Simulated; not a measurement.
**Ta wire along [110], 5 atoms a period: bands by functional and under strain**

Wanted: the relaxed geometry and the bands of the Ta wire along [110], 5 atoms a period.

Method: DFT PBE, plane waves, PAW; relaxation of a wire's period, in the first sound run; inputs show where later runs differ.

Most raw output is cut from this account.

## (1) The structure

The cell holds 5 atoms: 5 Ta. Cell: a = 10.120 Å, b = 11.495 Å, c = 4.695 Å, α = 90.0°, β = 90.0°, γ = 90.0°. Vacuum lies along a and b. The structure's axis is c.

## (2) The relaxed wire

Band widths follow the bond lengths, so the wire is relaxed first. The atoms and the third cell vector are free; the box across stays fixed as vacuum. A Fermi-Dirac smearing is set since the result may be a metal. The pressure printed is a third of the stress's trace over the whole box, vacuum included; only the stress along the axis is relaxed.

input.yaml

```yaml
crystal:
  lattice:
    - [10.12, 0.0, 0.0]
    - [0.0, 11.495, 0.0]
    - [0.0, 0.0, 4.6951890271]
  atoms:
    - { symbol: Ta, position: [0.5, 0.500008222, 0.0] }
    - { symbol: Ta, position: [0.335968379, 0.500008222, 0.5] }
    - { symbol: Ta, position: [0.5, 0.295780774, 0.5] }
    - { symbol: Ta, position: [0.5, 0.70423567, 0.5] }
    - { symbol: Ta, position: [0.664031621, 0.500008222, 0.5] }
kpoints:
  mp_grid: { grid: [1, 1, 18] }
scf:
  occupations: { method: fermi_dirac, width: 0.05 }
hamiltonian:
  xc: pbe
relax:
  cell: { fix: [a, b, alpha, beta, gamma] }
  max_steps: 60
```

On the command line:

```sh
$ dft run input.yaml --threads 8 --pin off --max-ram 16384MiB --backend cpu --events-out ev --progress --plain --runs-dir out
```

Wall time 16 s (8 threads of Arm Neoverse V2, shared host); peak memory 1.3 GiB; 1.9 min of CPU time.

Relaxation path:

```
step  energy less that of the first step (eV)  largest force component (eV/Å)  pressure (GPa)  volume (Å³)
   1                                   0.0000                          5.3230           -5.39       546.19
   2                                  -2.6566                          3.2543           -3.02       540.43
   3                                  -3.3840                          0.8456           -0.38       532.56
   4                                  -3.7046                          0.3991           -0.21       505.92
   5                                  -3.7755                          0.3576            0.28       478.61
   6                                  -3.7941                          0.0911           -0.06       486.25
   7                                  -3.7945                          0.0255            0.03       486.09
   8                                  -3.7946                          0.0003            0.01       486.06
  9*                                  -3.7931                          0.0003            0.01       486.06
```

Relaxation steps marked * repeat the geometry before them on a plane-wave basis chosen anew for their cell, so energy and pressure can jump there.

The run keeps the 8 symmetry operations that it works with, so distortions that break them were not tested.

```
cell as run  before  after   change
      c (Å)   4.695  4.178  -11.0 %
```

The atoms that moved most (Å, along periodic axes as changes of fractional coordinates times the final cell, across vacuum about the mean position):

```
atom      dx      dy     dz  length
 Ta4   0.000  -0.361  0.000   0.361
 Ta3   0.000   0.361  0.000   0.361
 Ta2   0.056   0.000  0.000   0.056
 Ta5  -0.056   0.000  0.000   0.056
```

The relaxed structure:

```cif
data_structure
_symmetry_space_group_name_H-M 'P 1'
_symmetry_Int_Tables_number 1
_cell_length_a 10.1200
_cell_length_b 11.4950
_cell_length_c 4.1783
_cell_angle_alpha 90.000
_cell_angle_beta 90.000
_cell_angle_gamma 90.000
_cell_volume 486.06
loop_
_atom_site_label
_atom_site_type_symbol
_atom_site_fract_x
_atom_site_fract_y
_atom_site_fract_z
_atom_site_occupancy
Ta1 Ta 0.50000 0.50001 0.00000 1
Ta2 Ta 0.34146 0.50001 0.50000 1
Ta3 Ta 0.50000 0.32717 0.50000 1
Ta4 Ta 0.50000 0.67284 0.50000 1
Ta5 Ta 0.65854 0.50001 0.50000 1
```

Numbers from this step:

```yaml
energy_at_zero_smearing: -49648.7421 eV
cell_length_along_the_wire: 4.178 Å
```

The cell's length comes to 4.178 Å with spin left out.

## (3) The wire at its relaxed period

This step: DFT PBE, plane waves, PAW; channels and complex bands of a perfect wire.

At the relaxed period the Bloch states of the perfect wire are found at each energy: those that move forward count the open channels, and those that decay describe how a disturbance dies away inside the wire itself. An energy step of 0.035 eV is under the 0.039 eV that the program asks for its thermal average at 300 K.

input.yaml

```yaml
crystal:
  lattice:
    - [10.12, 0.0, 0.0]
    - [0.0, 11.495, 0.0]
    - [0.0, 0.0, 4.1783327264]
  atoms:
    - { symbol: Ta, position: [0.5, 0.500008222, 0.0] }
    - { symbol: Ta, position: [0.341461823, 0.500008222, 0.5] }
    - { symbol: Ta, position: [0.5, 0.327172434, 0.5] }
    - { symbol: Ta, position: [0.5, 0.67284401, 0.5] }
    - { symbol: Ta, position: [0.658538177, 0.500008222, 0.5] }
kpoints:
  mp_grid: { grid: [1, 1, 20] }
  band_path: { path: ["Γ", Z], npoints: 50 }
scf:
  occupations: { method: fermi_dirac, width: 0.05 }
hamiltonian:
  xc: pbe
output:
  transmission:
    e_range: [-2, 2]
    de: 0.035
    kmesh: [1, 1]
    reduced_basis: true
    leads: [[0, 0]]
  dos: { e_range: [-5, 4] }
  write_potential: true
  write_density: true
  volumetric_format: npy
  elf: true
```

It took 1.8 min on 8 threads; peak memory 2.9 GiB.

This step gave:

| Quantity | Value |
| --- | --- |
| energy at zero smearing | -49648.7472 eV |
| channels at the energy nearest the Fermi level, one spin | 2 |
| conductance of the lead as this run defines it | 2.039 G₀ |
| band gap | 0 eV |

Table of open channels of the lead, one spin by energy, zero at the Fermi level:

```
energy (eV)  open channels of the lead, one spin
      -2.00                                    4
      -1.90                                    5
      -1.79                                    5
      -1.69                                    4
      -1.58                                    2
      -1.48                                    3
      -1.37                                    5
      -1.23                                    4
      -1.12                                    3
      -1.02                                    2
      -0.92                                    1
      -0.81                                    3
      -0.70                                    5
      -0.60                                    4
      -0.49                                    4
      -0.39                                    4
      -0.28                                    3
      -0.18                                    4
      -0.07                                    2
      -0.01                                    2
       0.07                                    2
       0.17                                    2
       0.28                                    1
       0.38                                    1
       0.48                                    3
       0.59                                    3
       0.69                                    2
       0.80                                    2
       0.91                                    4
       1.01                                    4
       1.11                                    4
       1.22                                    5
       1.36                                    6
       1.47                                    6
       1.57                                    6
       1.68                                    6
       1.78                                    6
       1.89                                    4
       1.99                                    4
```

The slowest values at each energy, most degenerate partners merged, listed up to 1.5 1/Å. The Im kz of the slowest decaying states by energy, zero at the Fermi level:

```
energy (eV)  decay 1 (Å⁻¹)  decay 2 (Å⁻¹)  decay 3 (Å⁻¹)  decay 4 (Å⁻¹)
    -2.0000          0.130          0.137          0.198          0.474
    -1.7550          0.137          0.283          0.480          0.497
    -1.5100         0.0126         0.0571          0.119          0.322
    -1.2650          0.148          0.171          0.345          0.365
    -0.9850          0.104          0.141          0.201          0.241
    -0.7400          0.284          0.331          0.369          0.513
    -0.4950          0.143          0.265          0.358          0.359
    -0.2500         0.0415          0.154          0.198          0.246
    -0.0050         0.0649          0.204          0.215          0.220
     0.2400         0.0582         0.0930          0.179          0.223
     0.4850          0.146          0.166          0.205          0.230
     0.7650         0.0193         0.0649         0.0683         0.0824
     1.0100         0.0791          0.113          0.135          0.318
     1.2550         0.0544          0.175          0.231          0.325
     1.5000         0.0433         0.0573          0.230          0.314
     1.7450         0.0476          0.114          0.185          0.250
```

Electronic bands along the path, in eV, zero at the Fermi level:

```
  point  band 30  band 31  band 32  band 33  band 34  band 35  band 36  band 37
      Γ    -0.74    -0.66    -0.21    -0.21     0.40     0.40     0.79     1.14
halfway    -0.83    -0.78    -0.41    -0.10     0.52     0.97     1.49     1.68
      Z    -0.36    -0.23     0.17     0.62     0.74     0.83     0.85     1.21
```

ELF in the ca plane at fractional y = 0.500, with atoms of Ta within 0.2 Å of it. It is the smooth field of the valence electrons, not physical close to the nuclei.

Values, 24 rows by 14 columns, each cell a mean:
```
0.00 0.00 0.00 0.00 0.00 0.00 0.00 0.00 0.00 0.00 0.00 0.00 0.00 0.00
0.02 0.02 0.02 0.02 0.01 0.01 0.01 0.01 0.01 0.01 0.01 0.02 0.02 0.02
0.08 0.08 0.06 0.05 0.04 0.03 0.02 0.02 0.02 0.03 0.04 0.05 0.07 0.08
0.20 0.18 0.14 0.10 0.06 0.04 0.03 0.03 0.03 0.05 0.08 0.11 0.16 0.19
0.36 0.32 0.23 0.15 0.08 0.05 0.04 0.04 0.04 0.06 0.11 0.17 0.27 0.33
0.52 0.46 0.30 0.19 0.14 0.17 0.24 0.26 0.22 0.16 0.14 0.21 0.37 0.49
0.62 0.56 0.35 0.22 0.36 0.60 0.67 0.65 0.67 0.55 0.26 0.24 0.44 0.58
0.57 0.56 0.39 0.26 0.55 0.73 0.39 0.20 0.57 0.72 0.40 0.28 0.48 0.56
0.29 0.36 0.40 0.30 0.48 0.68 0.44 0.28 0.58 0.66 0.36 0.33 0.41 0.34
0.34 0.34 0.34 0.33 0.31 0.43 0.55 0.57 0.52 0.39 0.30 0.34 0.33 0.34
0.63 0.68 0.52 0.29 0.29 0.26 0.20 0.19 0.22 0.28 0.28 0.33 0.63 0.67
0.16 0.49 0.63 0.29 0.25 0.39 0.38 0.36 0.40 0.37 0.20 0.38 0.67 0.38
0.39 0.61 0.61 0.29 0.27 0.34 0.28 0.26 0.31 0.34 0.23 0.36 0.69 0.55
0.58 0.56 0.40 0.31 0.29 0.27 0.32 0.33 0.30 0.27 0.30 0.32 0.48 0.57
0.22 0.27 0.36 0.33 0.38 0.59 0.61 0.56 0.64 0.55 0.32 0.35 0.33 0.25
0.44 0.48 0.41 0.28 0.55 0.70 0.29 0.09 0.50 0.70 0.40 0.31 0.46 0.46
0.62 0.57 0.37 0.24 0.49 0.72 0.60 0.49 0.68 0.69 0.35 0.26 0.46 0.59
0.59 0.52 0.33 0.20 0.23 0.39 0.52 0.54 0.49 0.35 0.19 0.23 0.41 0.55
0.45 0.40 0.27 0.17 0.10 0.08 0.09 0.09 0.08 0.09 0.12 0.19 0.33 0.42
0.28 0.25 0.19 0.13 0.07 0.05 0.03 0.03 0.03 0.05 0.09 0.14 0.21 0.26
0.13 0.13 0.10 0.08 0.05 0.04 0.03 0.02 0.03 0.04 0.06 0.08 0.11 0.13
0.05 0.04 0.04 0.03 0.02 0.02 0.02 0.02 0.02 0.02 0.03 0.03 0.04 0.04
0.01 0.01 0.01 0.01 0.01 0.00 0.00 0.00 0.00 0.00 0.01 0.01 0.01 0.01
0.00 0.00 0.00 0.00 0.00 0.00 0.00 0.00 0.00 0.00 0.00 0.00 0.00 0.00
```
Columns run along c (4.2 Å), rows up along a (10.1 Å). Atoms in or near the plane, at fractional coordinates: Ta at (0.00, 0.50), Ta at (0.50, 0.34), Ta at (0.50, 0.66).

Electrostatic potential energy in the ca plane at fractional y = 0.500, with atoms of Ta within 0.2 Å of it. With pseudopotentials it is smooth inside the atoms' cores, unlike the true potential.

Ten even steps from '0' (-73 eV) to '9' (4 eV), each cell a mean:
```
99999999999999
99999999999999
99999999999999
99999999999999
99999999999999
99998877789999
99997643468999
99986300147899
99986300147899
77887644568887
23688888888753
00479999998620
01578999998631
55788766788865
88887521357888
99986300047899
99986411257999
99998765678999
99999888899999
99999999999999
99999999999999
99999999999999
99999999999999
99999999999999
```
Columns run along c (4.2 Å; values clipped at the 3rd and 97th percentile), rows up along a (10.1 Å). Atoms in or near the plane, at fractional coordinates: Ta at (0.00, 0.50), Ta at (0.50, 0.34), Ta at (0.50, 0.66).

Valence density in the ca plane at fractional y = 0.500, with atoms of Ta within 0.2 Å of it. It is the smooth field of the valence electrons, not physical close to the nuclei.

Values in e/Å³, 24 rows by 14 columns, each cell a mean:
```
0.0 0.0 0.0 0.0 0.0 0.0 0.0 0.0 0.0 0.0 0.0 0.0 0.0 0.0
0.0 0.0 0.0 0.0 0.0 0.0 0.0 0.0 0.0 0.0 0.0 0.0 0.0 0.0
0.0 0.0 0.0 0.0 0.0 0.0 0.0 0.0 0.0 0.0 0.0 0.0 0.0 0.0
0.0 0.0 0.0 0.0 0.0 0.0 0.0 0.0 0.0 0.0 0.0 0.0 0.0 0.0
0.0 0.0 0.0 0.0 0.0 0.0 0.1 0.1 0.1 0.0 0.0 0.0 0.0 0.0
0.0 0.0 0.1 0.1 0.1 0.2 0.5 0.5 0.4 0.2 0.1 0.1 0.1 0.0
0.1 0.1 0.1 0.2 0.6 1.5 2.8 3.1 2.4 1.2 0.3 0.2 0.1 0.1
0.1 0.1 0.2 0.3 1.4 3.4 4.3 3.9 4.3 2.9 0.8 0.3 0.2 0.1
0.2 0.2 0.3 0.4 1.4 3.2 4.2 4.0 4.1 2.7 0.8 0.4 0.3 0.2
0.9 0.8 0.5 0.5 0.7 1.4 2.4 2.7 2.1 1.2 0.5 0.5 0.6 0.8
3.6 3.1 1.5 0.7 0.4 0.4 0.5 0.6 0.5 0.4 0.5 0.8 2.2 3.3
3.8 4.4 2.7 0.9 0.4 0.3 0.3 0.3 0.3 0.3 0.5 1.2 3.6 4.3
4.1 4.1 2.3 0.8 0.4 0.4 0.3 0.3 0.3 0.4 0.5 1.1 3.2 4.2
2.2 1.8 0.9 0.5 0.5 0.7 1.1 1.2 1.0 0.6 0.5 0.6 1.3 2.0
0.4 0.4 0.4 0.4 1.0 2.3 3.7 3.9 3.3 1.9 0.6 0.4 0.4 0.4
0.2 0.2 0.2 0.4 1.5 3.6 4.1 3.6 4.3 3.1 0.9 0.3 0.2 0.2
0.1 0.1 0.2 0.3 1.0 2.7 4.1 4.2 3.8 2.2 0.6 0.2 0.1 0.1
0.1 0.1 0.1 0.1 0.3 0.7 1.4 1.6 1.1 0.6 0.2 0.1 0.1 0.1
0.0 0.0 0.0 0.0 0.1 0.1 0.1 0.2 0.1 0.1 0.1 0.0 0.0 0.0
0.0 0.0 0.0 0.0 0.0 0.0 0.0 0.0 0.0 0.0 0.0 0.0 0.0 0.0
0.0 0.0 0.0 0.0 0.0 0.0 0.0 0.0 0.0 0.0 0.0 0.0 0.0 0.0
0.0 0.0 0.0 0.0 0.0 0.0 0.0 0.0 0.0 0.0 0.0 0.0 0.0 0.0
0.0 0.0 0.0 0.0 0.0 0.0 0.0 0.0 0.0 0.0 0.0 0.0 0.0 0.0
0.0 0.0 0.0 0.0 0.0 0.0 0.0 0.0 0.0 0.0 0.0 0.0 0.0 0.0
```
Columns run along c (4.2 Å), rows up along a (10.1 Å). Atoms in or near the plane, at fractional coordinates: Ta at (0.00, 0.50), Ta at (0.50, 0.34), Ta at (0.50, 0.66).

By hand: the program gives 1.3583 × 10^14 S/m² over the cell's cross-section of 116.33 Å² = 1.163 × 10^-18 m², so one cell conducts 1.580 × 10^-4 S. Divided by G0 = 2e²/h = 7.748 × 10^-5 S this is 2.04 G0, a resistance of 6.33 kΩ.

At the computed energy nearest the Fermi level there are 2 channels a spin, and the thermal average gives 2.04 G₀.

## (4) Levels at the same atoms, level LDA, cutoff 420 eV

This step: DFT LDA, plane waves, PAW; bands of a perfect wire at the PBE geometry.

The atoms stay at the PBE geometry and the functional changes. At fixed atoms LDA and the gradient-corrected functionals usually give like bands; this run checks that. Against the first PBE run of this kind, the mesh along the wire has 15 points against 20.

input.yaml, the sections that differ from step 3:

```yaml
kpoints:
  mp_grid: { grid: [1, 1, 15] }
  band_path: { path: ["Γ", Z], npoints: 50 }
hamiltonian:
  xc: lda
# crystal, scf: as in step 3
# output: removed
```

Wall time 4.1 s (8 threads); peak memory 1.2 GiB; 30 s of CPU time.

Numbers from this step:

```yaml
energy_at_zero_smearing: -48398.9925 eV
```

The electronic bands at the labelled points (eV, zero at the Fermi level):

```
  point  band 30  band 31  band 32  band 33  band 34  band 35  band 36  band 37
      Γ    -0.76    -0.66    -0.24    -0.21     0.37     0.40     0.79     1.16
halfway    -0.87    -0.78    -0.42    -0.09     0.48     0.95     1.46     1.65
      Z    -0.38    -0.21     0.14     0.58     0.74     0.79     0.81     1.15
```

Bands cross the Fermi level, as under PBE at the relaxed period.

## (5) Levels at the same atoms, level PBEsol, cutoff 420 eV

This step: DFT PBEsol, plane waves, PAW; bands of a perfect wire at the PBE geometry.

Edit input.yaml of step 4 so:

```diff
@@ -17,2 +17,2 @@
 hamiltonian:
-  xc: lda
+  xc: pbesol
```

Wall time 4.2 s (8 threads); peak memory 1.2 GiB.

The electronic bands at the labelled points (eV, zero at the Fermi level):

```
  point  band 30  band 31  band 32  band 33  band 34  band 35  band 36  band 37
      Γ    -0.75    -0.66    -0.22    -0.21     0.39     0.39     0.83     1.21
halfway    -0.85    -0.78    -0.42    -0.10     0.50     1.00     1.50     1.68
      Z    -0.37    -0.23     0.16     0.60     0.73     0.82     0.83     1.19
```

Bands cross the Fermi level, as under PBE at the relaxed period.

## (6) Another level of theory, level r2SCAN, cutoff 500 eV

This step: DFT r2SCAN, plane waves, PAW; bands of a perfect wire at the PBE geometry.

The atoms stay at the PBE geometry and the functional changes. r2SCAN also reads the kinetic-energy density; it often gives larger moments and wider gaps than PBE, at a higher cost. Against the first PBE run of this kind, the cutoff is 500 eV against 420 and the mesh along the wire has 15 points against 20.

Edit input.yaml of step 5 so:

```diff
@@ -17,2 +17,2 @@
 hamiltonian:
-  xc: pbesol
+  xc: r2scan
```

Elapsed: 9.5 s, on 8 threads; peak memory 2 GiB.

The electronic bands at the labelled points (eV, zero at the Fermi level):

```
  point  band 30  band 31  band 32  band 33  band 34  band 35  band 36  band 37
      Γ    -0.79    -0.71    -0.33    -0.18     0.38     0.51     0.89     1.24
halfway    -0.91    -0.81    -0.42    -0.21     0.64     1.09     1.55     1.81
      Z    -0.48    -0.33     0.27     0.64     0.75     0.89     0.97     1.29
```

Bands cross the Fermi level, as under PBE at the relaxed period.

## (7) With spin-orbit coupling

This step: DFT PBE, plane waves, fully relativistic PAW; bands of a perfect wire with spin-orbit coupling.

Spin-orbit coupling mixes the spins and splits bands that cross or touch without it, so it can open or close channels. Fully relativistic datasets take the place of the scalar ones. Against the first PBE run of this kind, the mesh along the wire has 12 points against 20.

Edit input.yaml of step 6 so:

```diff
@@ -12,3 +12,3 @@
 kpoints:
-  mp_grid: { grid: [1, 1, 15] }
+  mp_grid: { grid: [1, 1, 12] }
   band_path: { path: ["Γ", Z], npoints: 50 }
@@ -17,2 +17,6 @@
 hamiltonian:
-  xc: r2scan
+  xc: pbe
+  pseudopotentials: { kind: paw_fr }
+magnetization:
+  noncollinear: true
+  spin_orbit: true
```

Elapsed: 60 s, on 8 threads; peak memory 4.3 GiB; 7.8 min of CPU time.

Numbers from this step:

* energy at zero smearing: -49761.4042 eV

Electronic bands along the path, in eV, zero at the Fermi level:

```
  point  band 61  band 62  band 63  band 64  band 65  band 66  band 67  band 68
      Γ    -0.65    -0.65    -0.27    -0.27    -0.19    -0.19     0.36     0.36
halfway    -0.79    -0.79    -0.41    -0.41    -0.12    -0.12     0.51     0.51
      Z    -0.25    -0.25     0.17     0.17     0.58     0.58     0.68     0.68
```

Bands cross the Fermi level, as under PBE at the relaxed period, with no moment.

(Part 1 of 2 ends here.)

[Logs are printed without paths, hosts, clocks, repeated set-up lines and the standing remarks that a program may print on its own settings, such as how far it seeks lower states.]

[Hosts, paths, dates, database ids (printed as entryN), source tags and the programs' standing remarks are cut or masked in the printed files.]
